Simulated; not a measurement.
```
! title: Stack of 2H-MoSSe under Hf2NS2 MXene, unshifted in a perpendicular field
! method: plane-wave DFT, PBE-D3(BJ), built-in PAW (and 2 further levels or steps)
! program: unnamed code
! settings of one run: cutoff 420 eV, 18×18×1 k-mesh, smearing width 0.02585 eV, 2 layers, stack of 2H-MoSSe under Hf2NS2 MXene, unshifted
! cost: 11 runs, 8.1 min in all on 4 threads of Intel Xeon 6975P-C (Granite Rapids), shared host (the runs of this entry)
! notes: The program’s warnings: xc potential rough in thin density. There is no gap over 0.03 eV, with or without the field. The first relaxation ran with spin and lost its moment, and the later runs have none; other magnetic states were not tried. Spin-orbit coupling is left out, which matters for the bands of elements this heavy. The MXene’s terminations sit over the metal atoms of its far layer; the site over carbon or nitrogen, which some compounds prefer, was not run.
! gap without field: none
! work function, upper face: 5.57 eV
! step between the vacuum levels: 0.919 eV
! equivalent conductor thickness, atoms held: 13.2 Å
! equivalent conductor thickness, atoms relaxed: 13.3 Å
CELL_PARAMETERS angstrom
3.32220 0.00000 0.00000
-1.66110 2.87711 0.00000
0.00000 0.00000 30.26725
ATOMIC_POSITIONS crystal
Se 0.33333 0.66667 0.29735
Mo 0.00000 0.00000 0.35264
S 0.33333 0.66667 0.40205
S 0.33333 0.66667 0.51297
Hf 0.66667 0.33333 0.56524
N 0.00000 0.00000 0.60785
Hf 0.33333 0.66667 0.65024
S 0.66667 0.33333 0.70265
```

[Logs are printed without paths, hosts, clocks, repeated set-up lines and the standing remarks that a program may print on its own settings, such as how far it seeks lower states.]

[Hosts, paths, dates, database ids (printed as entryN), source tags and the programs' standing remarks are cut or masked in the printed files.]

[Maps of the electrostatic potential energy from the program leave out the sawtooth potential of an applied field or a dipole correction, so their vacuum need not be flat; planar profiles and work functions include it.]
